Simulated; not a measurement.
# The H-SiC-F chair bilayer (AA) between two gates, part 2 of 3

How do the bands of the H-SiC-F chair bilayer (AA) follow a displacement field between two gates?

Plane-wave DFT, LDA, built-in PAW.

So far. Step 2 (Relaxation): The lattice constant a goes from 3.086 to 3.107 Å.

## Step 3: Gated layer, displacement field 0, start network

The slab is cut off from its images along the normal. Two sheets of opposite charge stand for the gates, so the stack stays neutral in a displacement field; barriers ahead of the sheets keep electrons from leaking to them. The uncharged case sets the zero.

The cell differs from the one that the last finished run ended in (c 49.447 → 48.108 Å).

input.yaml

```yaml
crystal:
  lattice:
    - [3.1074646054, 0.0, 0.0]
    - [-1.5537323027, 2.6911432896, 0.0]
    - [0.0, 0.0, 48.1083187265]
  atoms:
    - { symbol: F, position: [0.6666666667, 0.3333333333, 0.4074139467] }
    - { symbol: C, position: [0.6666666667, 0.3333333333, 0.4365341518] }
    - { symbol: Si, position: [0.3333333333, 0.6666666667, 0.4488881496] }
    - { symbol: H, position: [0.3333333333, 0.6666666667, 0.4800981482] }
    - { symbol: F, position: [0.6666666667, 0.3333333333, 0.5199057533] }
    - { symbol: C, position: [0.6666666667, 0.3333333333, 0.5490959507] }
    - { symbol: Si, position: [0.3333333333, 0.6666666667, 0.5613845714] }
    - { symbol: H, position: [0.3333333333, 0.6666666667, 0.5925860533] }
  periodic: [true, true, false]
  symmetry: { detect: true }
kpoints:
  mp_grid: { grid: [30, 30, 1] }
  band_path:
    path: [[0, 0, 0], [0.5, 0, 0], [0.33333333, 0.33333333, 0], [0, 0, 0]]
    npoints: 16
hamiltonian:
  xc: lda
scf:
  occupations: { method: fermi_dirac, width: 0.02585 }
  convergence: { dr2_threshold: 1.0e-10 }
output:
  forces: true
  eigenvalues: true
  dos: { projected: true, e_range: [-3, 3], de: 0.01 }
  write_potential: true
  write_density: true
  volumetric_format: npy
  elf: true
external_charges:
  - { charge: 0, barrier: 10, axis: 3, height: 33.008, sigma: 0.25 }
  - { charge: 0, barrier: 10, axis: 3, height: 15.1, sigma: 0.25 }
```

On the command line:

```bash
dft run input.yaml --threads 4 --pin off --max-ram 6144MiB --backend cpu --events-out ev --progress --plain --runs-dir out
```

Numbers of over 12 decimals in the logs are rounded to 6 here.

What it wrote:

```text
[...]
Crystal: 8 atoms, lattice volume = 402.312 Å³
Basis set: ecut = 420 eV, 7841 PW (Γ)
Bands: 24, of which v1, the nominal top of the filled ones, is band 16 counted from 1 (15 counted from 0)
Symmetry: 6 space group operations
[...]
k-points: 91 of 900 (time reversal used)
[...]
SCF iter   1: F=—  HF=-3319.474629 eV  |F-HF|=—  |Δ(HF+E_count)|=         —  Δρ=5.48e-3  dr2=4.76e-1  ethr=1.77e-3  ⟨swp⟩=14.6  Hψ=22311  notcnv=0  defer=31
[...]
SCF iter  12: F=-3319.337422 eV  HF=-3319.337422 eV  |F-HF|=1.00e-10  |Δ(HF+E_count)|=  2.65e-10  Δρ=9.12e-8  dr2=4.04e-11  ethr=1.00e-12  ⟨swp⟩=26.9  Hψ=25247  notcnv=0
SCF 1 converged in 12 iterations: F = -3319.337422 eV  dr2 = 4.04e-11
[...]
NSCF: frozen V_eff on 49 k-points
[...]
SCF converged after 12 iterations
Free energy (F): -3319.337422 eV
[...]
Internal energy: -3319.337276 eV  (E = F + TS)
E sigma→0 (E₀):  -3319.337349 eV
Entropy (-TS):   -0.000146 eV (-0.018 meV/atom)
Fermi energy:    -5.167677 eV
[...]
--- Forces (eV/Å), atoms and charges each counted from 1 ---
  atom   1  F      0.00000000    -0.00000000     0.00283827
  atom   2  C      0.00000000    -0.00000000     0.01443113
  atom   3  Si     0.00000000    -0.00000000    -0.01727796
  atom   4  H      0.00000000    -0.00000000     0.00276573
  atom   5  F     -0.00000000    -0.00000000     0.01439005
  atom   6  C      0.00000000     0.00000000    -0.01560999
  atom   7  Si     0.00000000    -0.00000000     0.00258096
  atom   8  H     -0.00000000    -0.00000000    -0.00214344
  external charge   1     0.00000000     0.00000000     0.00001382
  external charge   2     0.00000000     0.00000000    -0.00000479
  max |Σ_I F_I| component, the external charges' with the atoms': 1.98e-3 eV/Å
--- Band table (eV; the first three rows and the last of 91) ---
  k-point 0: bands = [... 12 lower, -7.6691, -7.6691, -5.2460, -5.2460, -5.1200, -2.9319, -2.6117, -0.5058, ... 4 higher]
  k-point 1: bands = [... 12 lower, -7.7469, -7.6889, -5.3241, -5.2658, -5.0714, -2.9047, -2.5590, -0.5831, ... 4 higher]
  k-point 2: bands = [... 12 lower, -7.9600, -7.7461, -5.5378, -5.3230, -4.9425, -2.8294, -2.4203, -0.7729, ... 4 higher]
  k-point 90: bands = [... 12 lower, -9.9797, -9.5356, -8.3226, -7.1531, -2.9267, -2.7802, -0.5611, -0.2795, ... 4 higher]
```

Elapsed: 29 s, on 4 threads of Intel Xeon Platinum 8375C at 2.90GHz (Ice Lake), shared host; peak memory 1.2 GiB; 1.9 min of CPU time.

In the SCF lines HF is the Harris–Foulkes energy and dr2 the Hartree energy of the density residual, in eV; the loop may stop once dr2 is under the threshold and the program's other checks hold. Hψ counts applications of the Hamiltonian.

This step gave:

```
gap along the path                                                                  : 0.1260 eV
smallest direct gap along the path                                                  : 0.1260 eV
gap, the smaller of path and mesh                                                   : 0.1260 eV
potential beyond the upper barrier and gate, less the barrier, from the Fermi level : 2.780 eV
```

Running mean over a fixed 2.5 Å (it still follows the layers) of the planar mean; beyond a gate it holds the 10 eV model barrier. Electron's electrostatic potential energy less the Fermi level against z:

```csv
z (Å),electron's electrostatic potential energy less the Fermi level (eV)
4,17.6
6,17.6
8,17.6
10,17.6
12,17.6
14,16.8
16,9.02
18,6.98
20,-2.30
22,-6.81
24,1.59
26,-9.09
28,-5.24
30,2.49
32,3.87
34,11.6
36,12.8
38,12.8
40,12.8
42,12.8
44,12.8
```

The density of states has structure finer than the step of the table below, so its rows give means over 0.1 eV, whole bins alone (the curve runs from -3 to 2.04 eV). Peaks (eV: height): -2.52: 10.6, -1.99: 7.05, 1.74: 4.28.

The density of states by energy, zero at the Fermi level of the run, which the smearing sets inside the gap; means over each step:

energy (eV), density of states (states/eV a cell) and a bar:
```
     -2.9        1.3 ######
     -2.8        1.4 ######
     -2.7        1.5 #######
     -2.6        2.1 #########
     -2.5        6.6 ##############################
     -2.4        1.7 ########
     -2.3        1.0 ####
     -2.2        0.7 ###
     -2.1        0.8 ####
     -2.0        4.1 ###################
     -1.9        1.7 ########
     -1.8        1.4 ######
     -1.7        1.3 ######
     -1.6        1.3 ######
     -1.5        1.3 ######
     -1.4        1.5 #######
     -1.3        1.9 #########
     -1.2        1.4 ######
     -1.1        1.1 #####
     -1.0        1.0 ####
     -0.9        0.9 ####
     -0.8        0.8 ####
     -0.7        0.7 ###
     -0.6        0.7 ###
     -0.5        0.6 ###
     -0.4        0.6 ###
     -0.3        0.6 ###
     -0.2        0.5 ##
     -0.1        0.3 #
      0.0        0.0 
      0.1        0.2 #
      0.2        0.2 #
      0.3        0.2 #
      0.4        0.2 #
      0.5        0.3 #
      0.6        0.3 #
      0.7        0.3 ##
      0.8        1.1 #####
      0.9        1.5 #######
      1.0        1.7 ########
      1.1        2.2 ##########
      1.2        1.7 ########
      1.3        1.5 #######
      1.4        1.5 #######
      1.5        1.7 ########
      1.6        2.1 #########
      1.7        2.8 #############
      1.8        1.1 #####
      1.9        0.8 ####
```

Projected DOS per atom over height of the atomic layer and energy from the Fermi level. Layers: F C Si H F C Si H from below.

Ten even steps from '0' (0.00 states/eV) to '9' (1.52 states/eV), each cell a mean:
```
00000110
00001430
00001330
00000331
00000341
00000120
00000000
00000000
00000000
01000000
12000000
12000000
12100000
23100000
34200000
33200000
32200000
73420000
21000000
93440000
41110200
20101200
```
Columns: height of the atomic layer (Å) from 19.6 to 28.5 (not evenly spaced); rows upwards: energy from the Fermi level (eV) from -2.98 to 2.02.

Electronic bands along the path, in eV, zero at the Fermi level of the run, which the smearing sets inside the gap:

```csv
point,band 13,band 14,band 15,band 16,band 17,band 18,band 19,band 20
Γ,-2.50,-2.50,-0.08,-0.08,0.05,2.24,2.56,4.66
halfway,-4.14,-3.22,-2.18,-0.80,1.09,2.59,3.47,3.65
M,-4.77,-3.72,-2.46,-1.29,0.78,1.49,3.20,3.94
halfway,-4.82,-4.34,-2.68,-1.93,1.41,2.70,3.87,5.05
K,-4.81,-4.37,-3.15,-1.99,2.24,2.39,4.61,4.89
halfway,-4.16,-3.91,-2.23,-1.48,1.61,2.90,3.99,4.14
Γ,-2.50,-2.50,-0.08,-0.08,0.05,2.24,2.56,4.66
```

ELF in the ca plane at fractional y = 0.333, with atoms of F and C within 0.2 Å of it. It is the smooth field of the valence electrons, not physical close to the nuclei.

Values, 5 rows by 16 columns, each cell a mean:
```
0.00 0.00 0.00 0.00 0.00 0.00 0.31 0.74 0.51 0.73 0.16 0.06 0.64 0.51 0.76 0.36
0.00 0.00 0.00 0.00 0.00 0.01 0.39 0.67 0.45 0.43 0.07 0.06 0.69 0.63 0.31 0.26
0.00 0.00 0.00 0.00 0.00 0.00 0.31 0.74 0.51 0.72 0.17 0.07 0.64 0.51 0.75 0.36
0.00 0.00 0.00 0.00 0.00 0.00 0.06 0.18 0.29 0.56 0.49 0.35 0.14 0.13 0.59 0.40
0.00 0.00 0.00 0.00 0.00 0.00 0.05 0.16 0.29 0.55 0.50 0.36 0.12 0.12 0.59 0.40
```
Columns run along c (16.0 Å, from fractional 0.26 to 0.59 of the cell), rows up along a (3.1 Å). Atoms in or near the plane, at fractional coordinates: F at (0.41, 0.67), C at (0.44, 0.67), F at (0.52, 0.67), C at (0.55, 0.67).

Electrostatic potential energy in the ca plane at fractional y = 0.333, with atoms of F and C within 0.2 Å of it. With pseudopotentials it is smooth inside the atoms' cores, unlike the true potential.

Ten even steps from '0' (-52 eV) to '9' (12 eV), each cell a mean:
```
99988888888888767656677778877666655667777777
99988888888885113301577788873114201577777777
99988888888883001100377788772002000477777777
99988888888886224411577788874125202577777777
99988888888888777766677778877777656667777777
99988888888888887776667777888777765566777777
99988888888888887766566777888777765556777777
99988888888888887776667777887777766567777777
```
Columns run along c (16.0 Å, from fractional 0.30 to 0.63 of the cell; values clipped at the 3rd and 97th percentile), rows up along a (3.1 Å). Atoms in or near the plane, at fractional coordinates: F at (0.41, 0.67), C at (0.44, 0.67), F at (0.52, 0.67), C at (0.55, 0.67).

Valence density in the ca plane at fractional y = 0.333, with atoms of F and C within 0.2 Å of it. It is the smooth field of the valence electrons, not physical close to the nuclei.

Ten steps, logarithmic in the rise over the least value, from '0' (0 e/Å³) to '9' (12 e/Å³), each cell a mean:
```
00000000000000000013443344321000013443344321
00000000000000000036875555421000037875555421
00000000000000000147996555421000148986565421
00000000000000000036875555421000036875555321
00000000000000000013432344321100013432344321
00000000000000000000111233221110000111233221
00000000000000000000000122222110000001122222
00000000000000000001111233321110001111233221
```
Columns run along c (16.0 Å, from fractional 0.26 to 0.59 of the cell), rows up along a (3.1 Å). Atoms in or near the plane, at fractional coordinates: F at (0.41, 0.67), C at (0.44, 0.67), F at (0.52, 0.67), C at (0.55, 0.67).

The gap, the smaller of path and mesh, is 0.126 eV.

## Step 4: Gated layer, displacement field 0.905 V/nm

Edit input.yaml of step 3 so:

```diff
@@ -29,3 +29,2 @@
   eigenvalues: true
-  dos: { projected: true, e_range: [-3, 3], de: 0.01 }
   write_potential: true
@@ -33,5 +32,6 @@
   volumetric_format: npy
-  elf: true
 external_charges:
   - { charge: 0, barrier: 10, axis: 3, height: 33.008, sigma: 0.25 }
+  - { charge: -0.004181, axis: 3, height: 34.508, sigma: 0.5 }
   - { charge: 0, barrier: 10, axis: 3, height: 15.1, sigma: 0.25 }
+  - { charge: 0.004181, axis: 3, height: 13.6, sigma: 0.5 }
```

What it wrote:

```text
[...]
Crystal: 8 atoms, lattice volume = 402.312 Å³
Basis set: ecut = 420 eV, 7841 PW (Γ)
Bands: 24, of which v1, the nominal top of the filled ones, is band 16 counted from 1 (15 counted from 0)
Symmetry: 6 space group operations
[...]
k-points: 91 of 900 (time reversal used)
[...]
SCF iter   1: F=—  HF=-3322.253011 eV  |F-HF|=—  |Δ(HF+E_count)|=         —  Δρ=5.26e-2  dr2=8.70e0  ethr=3.10e-3  ⟨swp⟩=14.5  Hψ=22128  notcnv=0
[...]
SCF iter  12: F=-3319.354990 eV  HF=-3319.354990 eV  |F-HF|=5.37e-11  |Δ(HF+E_count)|=  9.82e-11  Δρ=2.17e-7  dr2=8.82e-11  ethr=1.00e-12  ⟨swp⟩=27.6  Hψ=29973  notcnv=0
SCF 1 converged in 12 iterations: F = -3319.354990 eV  dr2 = 8.82e-11
[...]
SCF converged after 12 iterations
Free energy (F): -3319.354990 eV
[...]
Internal energy: -3319.354975 eV  (E = F + TS)
E sigma→0 (E₀):  -3319.354982 eV
Entropy (-TS):   -0.000015 eV (-0.002 meV/atom)
Fermi energy:    -5.166716 eV
[...]
--- Forces (eV/Å), atoms and charges each counted from 1 ---
  atom   1  F      0.00000000    -0.00000000    -0.03437162
  atom   2  C      0.00000000    -0.00000000     0.03197156
  atom   3  Si     0.00000000    -0.00000000     0.00903494
  atom   4  H     -0.00000000    -0.00000000    -0.00326884
  atom   5  F      0.00000000    -0.00000000    -0.01549678
  atom   6  C      0.00000000    -0.00000000    -0.01100666
  atom   7  Si     0.00000000    -0.00000000     0.03580271
  atom   8  H     -0.00000000    -0.00000000    -0.01068503
  external charge   1     0.00000000     0.00000000     0.00001113
  external charge   2     0.00000000     0.00000000    -0.00018929
  external charge   3     0.00000000     0.00000000    -0.00000498
  external charge   4     0.00000000     0.00000000     0.00018894
  max |Σ_I F_I| component, the external charges' with the atoms': 1.99e-3 eV/Å
--- Band table (eV; the first three rows and the last of 91) ---
  k-point 0: bands = [... 12 lower, -7.6037, -7.6037, -5.3165, -5.3165, -5.0463, -2.7566, -2.6654, -0.4303, ... 4 higher]
  k-point 1: bands = [... 12 lower, -7.6816, -7.6235, -5.3947, -5.3364, -4.9974, -2.7272, -2.6151, -0.5063, ... 4 higher]
  k-point 2: bands = [... 12 lower, -7.8950, -7.6808, -5.6088, -5.3936, -4.8675, -2.6495, -2.4794, -0.6954, ... 4 higher]
  k-point 90: bands = [... 12 lower, -10.0359, -9.4738, -8.4030, -7.2159, -2.8384, -2.7001, -0.6105, -0.3332, ... 4 higher]
```

Wall time 30 s (4 threads); peak memory 1.1 GiB.

This step gave:

```
gap along the path                                                                  : 0.2702 eV
smallest direct gap along the path                                                  : 0.2702 eV
gap, the smaller of path and mesh                                                   : 0.2702 eV
potential beyond the upper barrier and gate, less the barrier, from the Fermi level : 3.382 eV
```

Electronic bands along the path, in eV, zero at the Fermi level of the run, which the smearing sets inside the gap:

```csv
point,band 13,band 14,band 15,band 16,band 17,band 18,band 19,band 20
Γ,-2.44,-2.44,-0.15,-0.15,0.12,2.41,2.50,4.74
halfway,-4.18,-3.16,-2.25,-0.87,1.16,2.72,3.43,3.74
M,-4.75,-3.65,-2.52,-1.37,0.87,1.57,3.14,3.88
halfway,-4.88,-4.28,-2.75,-2.00,1.49,2.77,3.82,5.07
K,-4.87,-4.31,-3.24,-2.05,2.33,2.47,4.56,4.83
halfway,-4.20,-3.85,-2.31,-1.56,1.68,3.03,3.94,4.24
Γ,-2.44,-2.44,-0.15,-0.15,0.12,2.41,2.50,4.74
```

The gap, the smaller of path and mesh, is 0.270 eV.

## Step 5: Gated layer, displacement field 1.81 V/nm

Edit input.yaml of step 4 so:

```diff
@@ -34,4 +34,4 @@
   - { charge: 0, barrier: 10, axis: 3, height: 33.008, sigma: 0.25 }
-  - { charge: -0.004181, axis: 3, height: 34.508, sigma: 0.5 }
+  - { charge: -0.008363, axis: 3, height: 34.508, sigma: 0.5 }
   - { charge: 0, barrier: 10, axis: 3, height: 15.1, sigma: 0.25 }
-  - { charge: 0.004181, axis: 3, height: 13.6, sigma: 0.5 }
+  - { charge: 0.008363, axis: 3, height: 13.6, sigma: 0.5 }
```

What it wrote:

```text
[...]
Crystal: 8 atoms, lattice volume = 402.312 Å³
Basis set: ecut = 420 eV, 7841 PW (Γ)
Bands: 24, of which v1, the nominal top of the filled ones, is band 16 counted from 1 (15 counted from 0)
Symmetry: 6 space group operations
[...]
k-points: 91 of 900 (time reversal used)
[...]
--- Band table (eV; the first three rows and the last of 91) ---
  k-point 0: bands = [... 12 lower, -7.5291, -7.5291, -5.3994, -5.3994, -4.9654, -2.7706, -2.5356, -0.3448, ... 4 higher]
  k-point 1: bands = [... 12 lower, -7.6072, -7.5490, -5.4776, -5.4192, -4.9162, -2.7202, -2.5065, -0.4201, ... 4 higher]
  k-point 2: bands = [... 12 lower, -7.8210, -7.6063, -5.6921, -5.4766, -4.7854, -2.5897, -2.4240, -0.6084, ... 4 higher]
  k-point 90: bands = [... 12 lower, -10.1069, -9.3989, -8.4957, -7.2885, -2.7403, -2.6112, -0.6692, -0.3968, ... 4 higher]
[key lines of the parts left out:]
SCF converged after 12 iterations
Free energy (F): -3319.367665 eV
Fermi energy:    -5.167671 eV
```

It took 30 s on 4 threads; peak memory 1.2 GiB; 2 min of CPU time.

The gap, the smaller of path and mesh, is 0.434 eV.

## Step 6: Gated layer, displacement field 2.71 V/nm

Edit input.yaml of step 5 so:

```diff
@@ -34,4 +34,4 @@
   - { charge: 0, barrier: 10, axis: 3, height: 33.008, sigma: 0.25 }
-  - { charge: -0.008363, axis: 3, height: 34.508, sigma: 0.5 }
+  - { charge: -0.012544, axis: 3, height: 34.508, sigma: 0.5 }
   - { charge: 0, barrier: 10, axis: 3, height: 15.1, sigma: 0.25 }
-  - { charge: 0.008363, axis: 3, height: 13.6, sigma: 0.5 }
+  - { charge: 0.012544, axis: 3, height: 13.6, sigma: 0.5 }
```

What it wrote:

```text
[...]
Crystal: 8 atoms, lattice volume = 402.312 Å³
Basis set: ecut = 420 eV, 7841 PW (Γ)
Bands: 24, of which v1, the nominal top of the filled ones, is band 16 counted from 1 (15 counted from 0)
Symmetry: 6 space group operations
[...]
k-points: 91 of 900 (time reversal used)
[...]
--- Band table (eV; the first three rows and the last of 91) ---
  k-point 0: bands = [... 12 lower, -7.4537, -7.4537, -5.4843, -5.4843, -4.8850, -2.8491, -2.3467, -0.2582, ... 4 higher]
  k-point 1: bands = [... 12 lower, -7.5319, -7.4736, -5.5627, -5.5042, -4.8355, -2.7973, -2.3190, -0.3330, ... 4 higher]
  k-point 2: bands = [... 12 lower, -7.7460, -7.5310, -5.7774, -5.5616, -4.7039, -2.6611, -2.2426, -0.5207, ... 4 higher]
  k-point 90: bands = [... 12 lower, -10.1831, -9.3198, -8.5904, -7.3626, -2.6413, -2.5222, -0.7298, -0.4626, ... 4 higher]
[key lines of the parts left out:]
SCF converged after 12 iterations
Free energy (F): -3319.375395 eV
Fermi energy:    -5.169875 eV
```

Wall time 30 s (4 threads); peak memory 1.2 GiB.

Electronic bands along the path, in eV, zero at the Fermi level of the run, which the smearing sets inside the gap:

```csv
point,band 13,band 14,band 15,band 16,band 17,band 18,band 19,band 20
Γ,-2.28,-2.28,-0.31,-0.31,0.28,2.32,2.82,4.91
halfway,-4.23,-3.01,-2.42,-1.04,1.32,2.98,3.29,4.01
M,-4.61,-3.51,-2.66,-1.54,1.06,1.73,3.02,3.74
halfway,-4.86,-4.12,-2.91,-2.16,1.69,2.91,3.72,4.93
K,-5.01,-4.15,-3.42,-2.19,2.53,2.65,4.44,4.71
halfway,-4.27,-3.70,-2.48,-1.73,1.84,3.31,3.79,4.49
Γ,-2.28,-2.28,-0.31,-0.31,0.28,2.32,2.82,4.91
```

The gap, the smaller of path and mesh, is 0.599 eV.

## Step 7: Gated layer, displacement field 3.62 V/nm

Edit input.yaml of step 6 so:

```diff
@@ -29,2 +29,3 @@
   eigenvalues: true
+  dos: { projected: true, e_range: [-3, 3], de: 0.01 }
   write_potential: true
@@ -32,6 +33,7 @@
   volumetric_format: npy
+  elf: true
 external_charges:
   - { charge: 0, barrier: 10, axis: 3, height: 33.008, sigma: 0.25 }
-  - { charge: -0.012544, axis: 3, height: 34.508, sigma: 0.5 }
+  - { charge: -0.016725, axis: 3, height: 34.508, sigma: 0.5 }
   - { charge: 0, barrier: 10, axis: 3, height: 15.1, sigma: 0.25 }
-  - { charge: 0.012544, axis: 3, height: 13.6, sigma: 0.5 }
+  - { charge: 0.016725, axis: 3, height: 13.6, sigma: 0.5 }
```

What it wrote:

```text
[...]
Crystal: 8 atoms, lattice volume = 402.312 Å³
Basis set: ecut = 420 eV, 7841 PW (Γ)
Bands: 24, of which v1, the nominal top of the filled ones, is band 16 counted from 1 (15 counted from 0)
Symmetry: 6 space group operations
[...]
k-points: 91 of 900 (time reversal used)
[...]
--- Band table (eV; the first three rows and the last of 91) ---
  k-point 0: bands = [... 12 lower, -7.3781, -7.3781, -5.5705, -5.5705, -4.8057, -2.9310, -2.1596, -0.1715, ... 4 higher]
  k-point 1: bands = [... 12 lower, -7.4564, -7.3980, -5.6490, -5.5904, -4.7559, -2.8789, -2.1322, -0.2459, ... 4 higher]
  k-point 2: bands = [... 12 lower, -7.6709, -7.4554, -5.8641, -5.6479, -4.6237, -2.7415, -2.0573, -0.4330, ... 4 higher]
  k-point 90: bands = [... 12 lower, -10.2624, -9.2387, -8.6863, -7.4372, -2.5423, -2.4336, -0.7915, -0.5296, ... 4 higher]
[key lines of the parts left out:]
SCF converged after 12 iterations
Free energy (F): -3319.378172 eV
Fermi energy:    -5.173246 eV
```

Wall time 31 s (4 threads); peak memory 1.2 GiB; 2 min of CPU time.

The gap, the smaller of path and mesh, is 0.765 eV.

[end of part 2 of 3]

[Logs are printed without paths, hosts, clocks, repeated set-up lines and the standing remarks that a program may print on its own settings, such as how far it seeks lower states.]

[Hosts, paths, dates, database ids (printed as entryN), source tags and the programs' standing remarks are cut or masked in the printed files.]

[Maps of the electrostatic potential energy from the program leave out the sawtooth potential of an applied field or a dipole correction, so their vacuum need not be flat; planar profiles and work functions include it.]

[The density of states shown here was stored with 400 of the rows of the run's finer table, so its peaks can read low, often by over a quarter, or be missed, and its means over a window can be off by a tenth or more.]
